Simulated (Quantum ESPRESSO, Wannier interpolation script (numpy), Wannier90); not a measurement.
# honeycomb sheet of HgS: intrinsic spin Hall effect, part 2 of 3

How well does honeycomb sheet of HgS turn a charge current into a spin current?

Quantum ESPRESSO and Wannier90; PBE, plane waves, spinors with spin–orbit coupling; Wannier interpolation.

So far. Step 3 (Relaxation): Over 17 geometries the lattice constant goes from 4.236 to 4.272 Å and the thickness between the outer atoms from 0.28 to 0.11 Å; the total force ends at 0.002 eV/Å. Step 4 (Self-consistent run): The run, held to time reversal, converged; its Fermi energy lies at -2.38 eV on this program's zero.

### Step 8. Another try

Level of this step: PBE plane-wave DFT on spinors with spin-orbit coupling, PseudoDojo norm-conserving fully relativistic potentials; Wannier functions (Wannier90).

This run tests a mistake that is easy to make.

w.win reads:

```
num_wann = 20
num_bands = 68
exclude_bands = 1-8
dis_win_max = 13.46
dis_froz_max = 2.85
dis_num_iter = 200
dis_conv_tol = 1e-7
dis_mix_ratio = 0.8
num_iter = 200
conv_tol = 1e-6
conv_window = 4
num_print_cycles = 50
guiding_centres = true
spinors = true
spn_formatted = true
write_u_matrices = true
begin projections
f=0.333333,0.666667,0.503887:s;d
f=0.666667,0.333333,0.496113:s;p
end projections
begin unit_cell_cart
ang
 4.27205182 0.00000000 0.00000000
 -2.13602591 3.69970540 0.00000000
 0.00000000 0.00000000 13.60000000
end unit_cell_cart
begin atoms_frac
Hg 0.33333333 0.66666667 0.50388668
S 0.66666667 0.33333333 0.49611332
end atoms_frac
mp_grid = 4 4 1
begin kpoints
 0.0000000000 0.0000000000 0.0000000000
 0.0000000000 0.2500000000 0.0000000000
 0.0000000000 0.5000000000 0.0000000000
 ... (the rest of the uniform mesh)
end kpoints
```

The run is started by

```sh
> OMP_NUM_THREADS=1 wannier90.x w > wannier90_bad.out
```

The log of the run:

```text
[excerpt: banners, tables of k-points and intermediate centres left out]
                                    SYSTEM
                                    ------
                              Lattice Vectors (Ang)
                    a_1     4.272052   0.000000   0.000000
                    a_2    -2.136026   3.699705   0.000000
                    a_3     0.000000   0.000000  13.600000
                   Unit Cell Volume:     214.95253  (Ang^3)
                        Reciprocal-Space Vectors (Ang^-1)
                    b_1     1.470765   0.849147  -0.000000
                    b_2     0.000000   1.698293   0.000000
                    b_3     0.000000  -0.000000   0.461999
 *----------------------------------------------------------------------------*
 |   Site       Fractional Coordinate          Cartesian Coordinate (Ang)     |
 +----------------------------------------------------------------------------+
 | hg   1   0.33333   0.66667   0.50389   |   -0.00000   2.46647   6.85286    |
 | s    1   0.66667   0.33333   0.49611   |    2.13603   1.23324   6.74714    |
 *----------------------------------------------------------------------------*
                                ------------
                                K-POINT GRID
[... cut ...]
 | The b-vectors are chosen automatically                                     |
 | The following shells are used:                       1,  2                 |
 +----------------------------------------------------------------------------+
 |                        Shell   # Nearest-Neighbours                        |
 |                        -----   --------------------                        |
 |                          1               6                                 |
 |                          2               2                                 |
 +----------------------------------------------------------------------------+
 | Completeness relation is fully satisfied [Eq. (B1), PRB 56, 12847 (1997)]  |
 +----------------------------------------------------------------------------+
 |                  b_k Vectors (Ang^-1) and Weights (Ang^2)                  |
 |                  ----------------------------------------                  |
 |            No.         b_k(x)      b_k(y)      b_k(z)        w_b           |
 |            ---        --------------------------------     --------        |
 +----------------------------------------------------------------------------+
 |                           b_k Directions (Ang^-1)                          |
 |                           -----------------------                          |
 |            No.           x           y           z                         |
 |            ---        --------------------------------                     |
 +----------------------------------------------------------------------------+
 Starting a new Wannier90 calculation ...
 Reading overlaps from w.mmn
 Reading projections from w.amn
 *------------------------------- DISENTANGLE --------------------------------*
 +----------------------------------------------------------------------------+
 |                              Energy  Windows                               |
 |                              ---------------                               |
 |                   Outer:  -14.94600  to   13.46000  (eV)                   |
 |                   Inner:  -14.94600  to    2.85000  (eV)                   |
 +----------------------------------------------------------------------------+
 ERROR AT K-POINT    1 THERE ARE 24 BANDS INSIDE THE INNER WINDOW AND ONLY20 TARGET BANDS
BANDS: (eV) -14.94600  -14.94600  -10.25573  -10.25573   -9.35525   -9.35525   -8.95369   -8.95369   -7.79972   -7.79972
  -7.47430   -7.47430   -4.18678   -4.18678   -2.47721   -2.47721   -2.43795   -2.43795   -2.35721   -2.35721
   2.35418    2.35418    2.64175    2.64175    3.62926    3.62926    4.10414    4.10414    4.45334    4.45334
   4.79825    4.79825    7.41518    7.41518    7.85285    7.85285    8.19540    8.19540    8.47725    8.47725
   8.49091    8.49091   11.47628   11.47628   11.81843   11.81843   12.09283   12.09283   12.16651   12.16651
  12.57834   12.57834   12.58503   12.58503   12.90981   12.90981   13.38743   13.38743   13.40762   13.40762
 Exiting.......
 dis_windows: More states in the frozen window than target WFs
 (rank: 0)
```

The input was rejected at the start.

The program's message: “dis_windows: More states in the frozen window than target WFs”

The fault put into the input: more frozen states than functions.

Every frozen state needs a function of its own, and at some k-point this window holds more states than there are functions. The top of the frozen window has to come down.

### Step 9. Wannier90

Wannier90 first disentangles the subspace, then fixes the gauge.

w.win: that of step 8 with these lines changed.

```diff
@@ -4,3 +4,3 @@
 dis_win_max = 13.46
-dis_froz_max = 2.85
+dis_froz_max = -2.46
 dis_num_iter = 200
```

The run is started by

```sh
> OMP_NUM_THREADS=1 mpirun -n 4 wannier90.x w > wannier90.out
```

The log of the run:

```text
[excerpt: banners, tables of k-points and intermediate centres left out]
                                    SYSTEM
                                    ------
                              Lattice Vectors (Ang)
                    a_1     4.272052   0.000000   0.000000
                    a_2    -2.136026   3.699705   0.000000
                    a_3     0.000000   0.000000  13.600000
                   Unit Cell Volume:     214.95253  (Ang^3)
                        Reciprocal-Space Vectors (Ang^-1)
                    b_1     1.470765   0.849147  -0.000000
                    b_2     0.000000   1.698293   0.000000
                    b_3     0.000000  -0.000000   0.461999
 *----------------------------------------------------------------------------*
 |   Site       Fractional Coordinate          Cartesian Coordinate (Ang)     |
 +----------------------------------------------------------------------------+
 | hg   1   0.33333   0.66667   0.50389   |   -0.00000   2.46647   6.85286    |
 | s    1   0.66667   0.33333   0.49611   |    2.13603   1.23324   6.74714    |
 *----------------------------------------------------------------------------*
                                ------------
                                K-POINT GRID
[... cut ...]
  WF centre and spread    2  ( -0.000030,  2.472469,  7.132058 )     1.89911727
  WF centre and spread    3  (  0.000012,  2.468388,  6.829875 )     0.73586583
  WF centre and spread    4  (  0.000012,  2.468388,  6.829875 )     0.73586584
  WF centre and spread    5  ( -0.000004,  2.462661,  6.859873 )     0.74535052
  WF centre and spread    6  ( -0.000004,  2.462661,  6.859873 )     0.74535050
  WF centre and spread    7  (  0.000001,  2.470183,  6.859321 )     0.74582536
  WF centre and spread    8  (  0.000001,  2.470183,  6.859321 )     0.74582534
  WF centre and spread    9  ( -0.000012,  2.412379,  6.852439 )     0.79202216
  WF centre and spread   10  ( -0.000012,  2.412379,  6.852439 )     0.79202216
  WF centre and spread   11  (  0.000005,  2.512510,  6.851524 )     0.78976679
  WF centre and spread   12  (  0.000005,  2.512510,  6.851524 )     0.78976681
  WF centre and spread   13  (  2.610698,  1.507532,  6.595848 )     1.20286326
  WF centre and spread   14  (  2.610698,  1.507532,  6.595848 )     1.20286328
  WF centre and spread   15  (  2.136039,  1.233136,  7.199921 )     1.36965590
  WF centre and spread   16  (  2.136039,  1.233136,  7.199921 )     1.36965583
  WF centre and spread   17  (  1.661327,  1.507521,  6.595877 )     1.20287388
  WF centre and spread   18  (  1.661327,  1.507521,  6.595877 )     1.20287396
  WF centre and spread   19  (  2.136024,  0.685089,  6.595685 )     1.20338798
  WF centre and spread   20  (  2.136024,  0.685089,  6.595685 )     1.20338800
  Sum of centres and spreads ( 17.088118, 39.463739,136.744842 )    21.37345803
         Spreads (Ang^2)       Omega I      =    18.936987866
        ================       Omega D      =     0.009134796
                               Omega OD     =     2.427335398
    Final Spread (Ang^2)       Omega Total  =    21.373458060
 Writing checkpoint file w.chk... done
 *---------------------------------------------------------------------------*
 |                               PLOTTING                                    |
 *---------------------------------------------------------------------------*
 *===========================================================================*
 *===========================================================================*
 All done: wannier90 exiting
```

Wannier90's subspace iteration was stopped at its cap, which is common practice; the check of the interpolation is the first test of the model.

Read from the output:

* gauge-invariant spread: 18.94 Å²
* diagonal spread: 0.009135 Å²
* off-diagonal spread: 2.427 Å²
* total spread: 21.37 Å²

[end of part 2 of 3]

[Logs and program files are shortened in this print: banners, set-up blocks, solver, clock and traceback lines can be left out without a mark of their own.]

[Logs are printed without paths, hosts, clocks, repeated set-up lines and the standing remarks that a program may print on its own settings, such as how far it seeks lower states.]

[Hosts, paths, dates, database ids (printed as entryN), source tags and the programs' standing remarks are cut or masked in the printed files.]

[Where a cell is said to come from a database of computed structures, the database is the Materials Project.]

[Lattice constants of own cells that a recipe calls measured were typed without a cited source.]

[This study's Quantum ESPRESSO runs used version 7.5.]
